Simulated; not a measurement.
# N_i (4-fold void) in AlN (F-43m), charge −1, part 2 of 2

How does the lattice of AlN (F-43m) respond to N_i (4-fold void) at charge −1, and which states lie at the filling edge? The model is a cell of 54 host atoms with 1 N put in.

Plane-wave PAW DFT, r2SCAN, HSE06 and PBE0; relaxation and single points of a defect supercell at fixed charge in a uniform background.

So far. Step 2 (Relaxation, r2SCAN): Among the atoms that came to bonding distance: N32–N55 1.52 Å (from 2.18).

## (3) Geometry, HSE06

Level of this step: plane-wave PAW DFT, HSE06; relaxation of all atoms of a supercell at fixed charge in a uniform background; PAW set soft_1.

A change of functional changes the forces, most of all where a carrier localises, so the structure is relaxed again under HSE06.

qm1.hrelax/input.yaml reads:

```yaml
crystal:
  checkpoint: "../qm1.relax.run"
  host: checkpoint
total_charge: -1
basis:
  ecutwfc: 420
  xc_grid: 2
hamiltonian:
  xc: hse06
  pseudopotentials: { kind: paw, paw: { folder: soft_1 } }
kpoints:
  mp_grid: { grid: [1, 1, 1], shift: [0.25, 0.25, 0.25] }
scf:
  occupations: { method: fixed }
  max_iter: 60
output:
  forces: true
  charged_corrections:
    epsilon: 4.64
    static_epsilon: 8.51
    defect_position: [0.25, 0.916667, 0.25]
relax:
  f_tol: 0.03
  max_steps: 40
  escape_saddle: false
checkpoint:
  write: "../qm1.hrelax.run"
  compress: false
  write_wavefunctions: true
  write_every: 100000
```

Started as:

```
$ dft run input.yaml --threads 8 --pin off --max-ram 18841MiB --backend cpu --events-out ev --progress --plain --runs-dir out
```

Numbers of over 12 decimals in the logs are rounded to 6 here.

What it wrote:

```text
[...]
Warning: kpoints.mp_grid.shift: disabling space-group detection — at a shift other than 0 and half a step a hybrid functional's run that is held to the crystal's symmetry can end above its lowest state, and by default nothing tells of it, so the full k-mesh [...]
crystal.checkpoint: the structure is that of <dir>, a `relax` run, at its step 25: its result, under r2scan at a charge of -1 e; 55 atoms read, 0 with a starting moment; this deck's functional is hse06; no density is read with it (checkpoint.read); [...]
exact exchange: scf.exx.singularity resolves to wigner_seitz, which cuts the screened interaction at the faces of the exchange supercell's Wigner-Seitz cell, so that each pair interacts once, at the shortest of its separations (the periodic images that this [...]
[...]
davidson cushion auto → on  (no smearing: the cushion is to keep the highest requested band from converging to the state above it; pin scf.eigensolver.cushion to override)
Crystal: 55 atoms, lattice volume = 563.102 Å³
Basis set: ecut = 420 eV, 10969 PW (Γ), exchange–correlation on 128×128×128 points (8 copies of the dense FFT grid, shifted against one another)
Bands: 166, of which v1, the nominal top of the filled ones, is band 111 counted from 1 (110 counted from 0)
Symmetry: 1 space group operations
k-points: 1
[...]
SCF iter   1: F=—  HF=-25358.983404 eV  |F-HF|=—  |Δ(HF+E_count)|=         —  Δρ=1.39e-1  dr2=1.31e2  ethr=1.00e-1  ⟨swp⟩=5.0  Hψ=659  notcnv=0
[...]
SCF iter  11: F=-25320.005557 eV  HF=-25320.005557 eV  |F-HF|=3.24e-8  |Δ(HF+E_count)|=   2.18e-7  Δρ=5.40e-6  dr2=8.95e-8  ethr=2.47e-10  ⟨swp⟩=4.0  Hψ=455  notcnv=0
SCF 1 converged in 11 iterations: F = -25320.005557 eV  dr2 = 8.95e-8
[...]
Exchange kernel: α = 0.2500, screened, ω = 0.2079 Å⁻¹, Wigner–Seitz truncation, v(0) = 812.2802 eV·Å³, q-mesh 1×1×1, nearest image of the exchange supercell L = 9.27 Å, pair-density grid 40×40×40, without the augmentation charges, whose exchange is taken in [...]
Frozen-core exchange: fock
[...]
SCF iter   7: F=-25332.685063 eV  HF=-25332.685065 eV  |F-HF|=2.70e-6  |Δ(HF+E_count)|=   7.70e-5  Δρ=2.64e-5  dr2=8.66e-6  ethr=2.80e-8  ⟨swp⟩=5.0  Hψ=553  notcnv=0
SCF 2 stopped early in 7 iterations: F = -25332.685063 eV  dr2 = 8.66e-6
  Residual-converged pass: ⟨swp⟩=3.0  Hψ=422  notcnv=0  max |occ|·‖R‖ = 3.1e-6 eV (tolerance 6.7e-6 eV)  dr2=8.71e-6  dr2_onsite=5.94e-7  max |Δocc| = 0.0e0
hybrid outer 1: dexx = +8.045e-2 eV, tail = 3.92e-5 eV
SCF iter   1: F=—  HF=-25332.684711 eV  |F-HF|=—  |Δ(HF+E_count)|=         —  Δρ=2.22e-5  dr2=2.77e-6  ethr=8.82e-8  ⟨swp⟩=6.0  Hψ=425  notcnv=0
[...]
SCF iter   4: F=-25332.684711 eV  HF=-25332.684711 eV  |F-HF|=1.30e-9  |Δ(HF+E_count)|=   2.78e-8  Δρ=1.27e-6  dr2=5.66e-9  ethr=5.80e-11  ⟨swp⟩=4.0  Hψ=448  notcnv=0
SCF 3 converged in 4 iterations: F = -25332.684711 eV  dr2 = 5.66e-9
[...]
hybrid outer 2: dexx = +4.750e-7 eV, tail = 1.42e-8 eV, Δε = 1.56e-3 eV (about 3.53e-5 eV left of the loop's levels), ΔF = 2.13e-3 eV/Å (tail 2.97e-4)
relax step   1: F+E_penalty+E_count = -25332.68471078 eV  Δ(F+E_penalty+E_count) = +0.000e0 eV  max|allowed force component| = 4.616e-1 eV/Å  Δτ_max = 0.0000 Å  (22 SCF iters, accepted)
[...]
relax step   2: F+E_penalty+E_count = -25332.68816322 eV  Δ(F+E_penalty+E_count) = -3.452e-3 eV  max|allowed force component| = 2.861e-1 eV/Å  Δτ_max = 0.0047 Å  (7 SCF iters, dr2 threshold 1.33e-5 eV, accepted)
relax step   3: F+E_penalty+E_count = -25332.69029655 eV  Δ(F+E_penalty+E_count) = -2.133e-3 eV  max|allowed force component| = 3.683e-2 eV/Å  Δτ_max = 0.0074 Å  (9 SCF iters, dr2 threshold 5.12e-6 eV, accepted)
relax step   4: F+E_penalty+E_count = -25332.52641796 eV  Δ(F+E_penalty+E_count) = +1.639e-1 eV  max|allowed force component| = 1.142e0 eV/Å  Δτ_max = 0.1538 Å  (15 SCF iters, rejected (line search))
[...]
relax step   5: F+E_penalty+E_count = -25332.69140842 eV  Δ(F+E_penalty+E_count) = -1.112e-3 eV  max|allowed force component| = 2.161e-2 eV/Å  Δτ_max = 0.0171 Å  (12 SCF iters, accepted)
hybrid SCF converged: 2 outer / 12 inner (+0 warm-up), last move |dexx| = 1.81e-7 eV, tail = 2.34e-8 eV
Stability not checked: this state was not tested for a lower state beside it, because the functional holds exact exchange (a hybrid, or Hartree-Fock), whose exchange loop this test does not read (fock_operator; see scf.lower_state_search)
Free energy (F): -25332.691408 eV
[...]
Internal energy: -25332.691408 eV  (E = F + TS)
E sigma→0 (E₀):  -25332.691408 eV
Fermi energy:    8.257014 eV
[...]
--- Forces (eV/Å), atoms counted from 1 ---
  atom   1  Al     0.00777852     0.00074389    -0.00196204
  atom   2  N     -0.00648745     0.00758999    -0.00035775
  atom   3  Al     0.01491595    -0.00740287    -0.00286243
  atom   4  N     -0.01062238     0.00020440    -0.00115740
  [... 11 atoms left out ...]
  atom  16  N      0.00309503     0.00574742    -0.01015818
  [... 2 atoms left out ...]
  atom  19  Al    -0.00295639    -0.00654566     0.00962465
  [... 1 atom left out ...]
  atom  21  Al     0.01743378     0.00517701     0.00787382
  [... 10 atoms left out ...]
  atom  32  N     -0.01880696     0.01735033    -0.01604507
  atom  33  Al     0.01285000    -0.01840490     0.01622065
  atom  34  N      0.00711520     0.00788644    -0.00727316
  [... 20 atoms left out ...]
  atom  55  N     -0.02160963     0.00148397    -0.01241830
  max |Σ_I F_I| component: 6.33e-5 eV/Å
--- Charged-cell corrections in eV (Makov–Payne, q = -1.000 e, ε = 8.510) ---
[...]
E_corr1          = +0.295917  (monopole, q²α_M/2εL)
[...]
--- Band table (eV) ---
[...]
guard bands above this table: 16 of the run's 166 bands. The solve was not asked for them (output.publish_guard_bands: true or output.eigenvalues: true publishes all)
--- Relaxed structure (5 steps of the walk, 4 accepted, 0 SCFs on fresh bases) ---
  F+E_penalty+E_count = -25332.69140842 eV   max|allowed force component| = 2.161e-2 eV/Å
  atoms:
    - { symbol: Al, position: [-0.003469, 0.009519, -0.004541] }
    - { symbol: N, position: [0.061710, 0.113861, 0.069366] }
    - { symbol: Al, position: [0.026624, -0.018047, 0.315625] }
    - { symbol: N, position: [0.090462, 0.076811, 0.408724] }
    [... 11 atoms left out ...]
    - { symbol: N, position: [0.072292, 0.734102, 0.436483] }
    [... 2 atoms left out ...]
    - { symbol: Al, position: [0.310525, 0.055547, -0.010478] }
    [... 1 atom left out ...]
    - { symbol: Al, position: [0.341359, -0.018504, 0.314628] }
    [... 10 atoms left out ...]
    - { symbol: N, position: [0.422639, 0.713390, 0.111483] }
    - { symbol: Al, position: [0.325984, 0.655718, 0.358307] }
    - { symbol: N, position: [0.424695, 0.733598, 0.435628] }
    [... 20 atoms left out ...]
    - { symbol: N, position: [0.309263, 0.867954, 0.176675] }
```

Wall time 2.5 min (8 threads of Arm Neoverse V1, shared host); peak memory 1.3 GiB.

The steps of the relaxation:

```tsv
step	energy less that of the first step (eV)	largest force component (eV/Å)
1	0.0000	0.4616
2	-0.0035	0.2861
3	-0.0056	0.0368
4	0.1583	1.1419
5	-0.0067	0.0216
```

Relaxation step 4 was tried and not accepted.

The atoms that moved most (Å):

```tsv
atom	dx	dy	dz	length
N55	-0.028	-0.003	0.007	0.029
Al19	0.007	-0.004	0.003	0.009
N20	0.006	-0.001	-0.001	0.006
N16	0.000	0.000	0.005	0.005
N32	0.002	0.003	-0.004	0.005
N2	0.005	0.002	0.000	0.005
```

The largest force component ends at 0.0216 eV/Å, within the tolerance of 0.03 eV/Å. The energy fell by 0.01 eV.

Neighbours of N55 at the end:

```tsv
atom	distance (Å)
N32	1.499
Al19	1.737
Al33	1.836
Al3	2.204
Al21	2.207
N2	2.497
N20	2.518
N16	2.571
N34	2.589
```

## (4) Single point on the relaxed structure

Defect states can disperse in a cell of this size, so the energy is taken again at a 2×2×2 shifted mesh, on the relaxed structure. This run also reports how far each state near the gap is spread.

The sampling is now a 2×2×2 shifted mesh.

qm1.hyb/input.yaml reads:

```yaml
crystal:
  checkpoint: "../qm1.hrelax.run"
  host: checkpoint
total_charge: -1
basis:
  ecutwfc: 420
  xc_grid: 2
hamiltonian:
  xc: hse06
  pseudopotentials: { kind: paw, paw: { folder: soft_1 } }
kpoints:
  mp_grid: { grid: [2, 2, 2], shift: [0.5, 0.5, 0.5] }
scf:
  occupations: { method: fixed }
  max_iter: 60
output:
  forces: true
  charged_corrections:
    epsilon: 4.64
    static_epsilon: 8.51
    defect_position: [0.25, 0.916667, 0.25]
  eigenvalues: true
  eigenstates: { localisation: true }
  populations: true
checkpoint:
  read: "../qm1.hrelax.run"
  write: "../qm1.hyb.run"
  compress: false
  write_wavefunctions: false
  write_every: 100000
```

What it wrote:

```text
[...]
Crystal: 55 atoms, lattice volume = 563.102 Å³
Basis set: ecut = 420 eV, 10969 PW (Γ), exchange–correlation on 128×128×128 points (8 copies of the dense FFT grid, shifted against one another)
Bands: 166, of which v1, the nominal top of the filled ones, is band 111 counted from 1 (110 counted from 0)
Symmetry: 1 space group operations
[...]
k-points: 4 of 8 (time reversal used)
[...]
Stability of the state it starts from, as read at its close in the unpolarized treatment: not read, because the functional holds exact exchange (a hybrid, or Hartree-Fock), whose exchange loop this test does not read (fock_operator)
[...]
SCF iter   5: F=-25322.253770 eV  HF=-25322.253764 eV  |F-HF|=6.14e-6  |Δ(HF+E_count)|=   6.33e-4  Δρ=1.08e-4  dr2=4.11e-5  ethr=1.74e-8  ⟨swp⟩=5.0  Hψ=3758  notcnv=0
SCF 1 stopped early in 5 iterations: F = -25322.253770 eV  dr2 = 4.11e-5
[...]
Frozen-core exchange: fock
[...]
atom  33  Al     0.06730216    -0.04288816     0.08144069
  atom  34  N      0.00779483    -0.01756338    -0.00465753
  [... 20 atoms left out ...]
  atom  55  N      0.15583966     0.09168835     0.05542123
  max |Σ_I F_I| component: 4.94e-5 eV/Å
--- Charged-cell corrections in eV (Makov–Payne, q = -1.000 e, ε = 4.640 of the electrons, 8.510 with the ions) ---
[...]
E_corr1          = +0.542727  (monopole, q²α_M/2εL)
  F Makov-Payne    = n/a  (the rows are of the electrons' constant alone; dft place-levels tells what screens the charge)
[...]
--- Band table (eV) ---
[...]
[... further k-points left out ...]
--- Löwdin populations: 55 sites ---
  site symbol       q [e]
     0     Al      1.9114
     1      N      6.0523
     2     Al      1.9055
     3      N      6.0377
  [... 11 atoms left out ...]
    15      N      6.0487
  [... 2 atoms left out ...]
    18     Al      1.8701
  [... 1 atom left out ...]
    20     Al      1.9077
  [... 10 atoms left out ...]
    31      N      5.7161
    32     Al      1.8651
    33      N      6.0490
  [... 20 atoms left out ...]
    54      N      5.8207
  spilling = 0.008322 (of n_electrons = 222.000000)
[key lines of the parts left out:]
Free energy (F): -25334.707387 eV
Fermi energy:    8.502729 eV
```

Wall time 3.3 min (8 threads); peak memory 7.6 GiB.

Under HSE06 at a 2×2×2 shifted mesh the largest force component on this structure is 0.20 eV/Å, so it isn't at rest in these settings.

From eigenstates.tsv, first k-point; energies on the run's zero. The participation number counts the atoms that a state is spread over, of 55; bands count from 0.

```tsv
spin	band	energy (eV)	occupation	participation	largest share on	share
both	105	5.898	2.00	26.8	N22	0.08
both	106	5.918	2.00	25.3	N20	0.09
both	107	6.161	2.00	21.0	N40	0.12
both	108	6.188	2.00	17.4	N40	0.14
both	109	7.467	2.00	5.9	N55	0.31
both	110	8.278	2.00	3.5	N55	0.51
both	111	11.759	0.00	44.5	Al19	0.05
both	112	11.928	0.00	48.0	Al13	0.03
both	113	12.005	0.00	48.4	Al29	0.04
both	114	12.237	0.00	51.6	Al47	0.03
both	115	12.623	0.00	50.2	Al5	0.03
```

Under HSE06 at the first k-point of a 2×2×2 shifted mesh, the highest filled state is spread over 4 of 55 atoms, and the lowest empty one, 3.48 eV above it, is spread over 44 of 55 atoms.

Valence electrons by atom (Löwdin), nearest atoms first, with the excess over far atoms of the same element, which can also hold differences between inequivalent host sites (the log counts sites from 0):

```tsv
atom	distance from the centre (Å)	electrons	excess
N55	0.81	5.821	-0.220
Al21	1.68	1.908	-0.008
Al3	1.70	1.905	-0.010
Al33	1.98	1.865	-0.051
Al19	2.02	1.870	-0.046
N4	2.09	6.038	-0.003
N32	2.26	5.716	-0.325
N16	2.36	6.049	0.008
```

## (5) Single point, PBE0

PBE0 on the same structure is run to see how far the result rests on the functional.

qm1.hyb2/input.yaml, as its differences from qm1.hyb/input.yaml of step 4:

```diff
@@ -8,3 +8,3 @@
 hamiltonian:
-  xc: hse06
+  xc: pbe0
   pseudopotentials: { kind: paw, paw: { folder: soft_1 } }
@@ -22,7 +22,5 @@
   eigenvalues: true
-  eigenstates: { localisation: true }
-  populations: true
 checkpoint:
   read: "../qm1.hrelax.run"
-  write: "../qm1.hyb.run"
+  write: "../qm1.hyb2.run"
   compress: false
```

What it wrote:

```text
[...]
Warning: checkpoint.read: hamiltonian.xc differs: saved hse06, current pbe0; the SCF iterates under this deck's functional from the saved state
Warning: checkpoint.read: where the exact-exchange loop starts from the saved orbitals it accepts no state on its first cycle, because this run solves another Hamiltonian than the state is shown to have been converged in: a small first step does not show that [...]
[...]
Crystal: 55 atoms, lattice volume = 563.102 Å³
Basis set: ecut = 420 eV, 10969 PW (Γ), exchange–correlation on 128×128×128 points (8 copies of the dense FFT grid, shifted against one another)
Bands: 166, of which v1, the nominal top of the filled ones, is band 111 counted from 1 (110 counted from 0)
Symmetry: 1 space group operations
[...]
k-points: 4 of 8 (time reversal used)
[...]
Internal energy: -25341.109949 eV  (E = F + TS)
E sigma→0 (E₀):  -25341.109949 eV
Fermi energy:    8.114486 eV
[...]
--- Forces (eV/Å), atoms counted from 1 ---
  atom   1  Al     0.04356651     0.07125760     0.04459837
  atom   2  N     -0.08966212    -0.12549603    -0.00606201
  atom   3  Al    -0.00540671     0.02446371     0.04198783
  atom   4  N      0.03307481    -0.01301155    -0.01799807
  [... 11 atoms left out ...]
  atom  16  N     -0.05698963    -0.03322050    -0.13903842
  [... 2 atoms left out ...]
  atom  19  Al    -0.01734264     0.09347315    -0.07395466
  [... 1 atom left out ...]
  atom  21  Al    -0.02209253     0.03655527     0.03928309
  [... 10 atoms left out ...]
  atom  32  N     -0.20984230    -0.07839607    -0.09937281
  atom  33  Al     0.06606797    -0.05280750     0.09129471
  atom  34  N      0.01083972    -0.00971207    -0.00595537
  [... 20 atoms left out ...]
  atom  55  N      0.14863547     0.08768146     0.06030909
  max |Σ_I F_I| component: 3.19e-5 eV/Å
[...]
E_corr1          = +0.542727  (monopole, q²α_M/2εL)
[...]
--- Band table (eV) ---
[...]
[... further k-points left out ...]
[key lines of the parts left out:]
Free energy (F): -25341.109949 eV
```

It took 3.3 min on 8 threads; peak memory 7.6 GiB; 24 min of CPU time.

Under PBE0 at a 2×2×2 shifted mesh the largest force component on this structure is 0.21 eV/Å, so it isn't at rest in these settings. Filled and empty levels lie 3.43 eV apart.

## (6) What came out

| Item | Value |
| --- | --- |
| charge | −1 |
| total moment | none, the run has no spin polarisation |
| energy gained in the first finished relaxation of this state as set up | 4.84 eV, from the start as set up |
| largest displacement from the places given at the start (HSE06) | 0.83 Å, counted against the far atoms |
| neighbours of N55 (HSE06) | N 1.50, Al 1.74, Al 1.84, Al 2.20, Al 2.21, N 2.50, N 2.52 Å |
| highest filled state at the first k-point | spread over 4 of 55 atoms |
| lowest empty state at the first k-point | 3.48 eV above it, spread over 44 of 55 atoms |

At charge −1 the cell relaxes by 4.84 eV from its start (a figure that depends in part on that start) in its first finished relaxation; after the last one (HSE06) atoms stand up to 0.83 Å from the places given at the start; at the first k-point the highest filled state is spread over 4 of 55 atoms and the lowest empty one lies 3.48 eV above it. The energy fell by 4.843 eV from the randomly displaced start; against the sites as typed, N55 ends farthest off, by 0.78 Å, once the mean shift is taken out. N55 ends 0.78 Å from where it was put, so the defect's name tells the start alone. Under HSE06, first to last step the energy falls by 0.007 eV; the largest move, 0.029 Å, is that of N55. Under HSE06 at a 2×2×2 shifted mesh the largest force component on this structure is 0.20 eV/Å, so it isn't at rest in these settings. Limits: the structures are those of HSE06; force components of up to 0.21 eV/Å remain in a run at the final settings.

[Logs are printed without paths, hosts, clocks, repeated set-up lines and the standing remarks that a program may print on its own settings, such as how far it seeks lower states.]

[Hosts, paths, dates, database ids (printed as entryN), source tags and the programs' standing remarks are cut or masked in the printed files.]

[A defect's name tells the site on which it was built; relaxed atoms can leave that site.]

[For some hosts the program warned that the k-mesh of the response run may be too coarse for force constants and the static dielectric constant; such warnings are not shown here.]
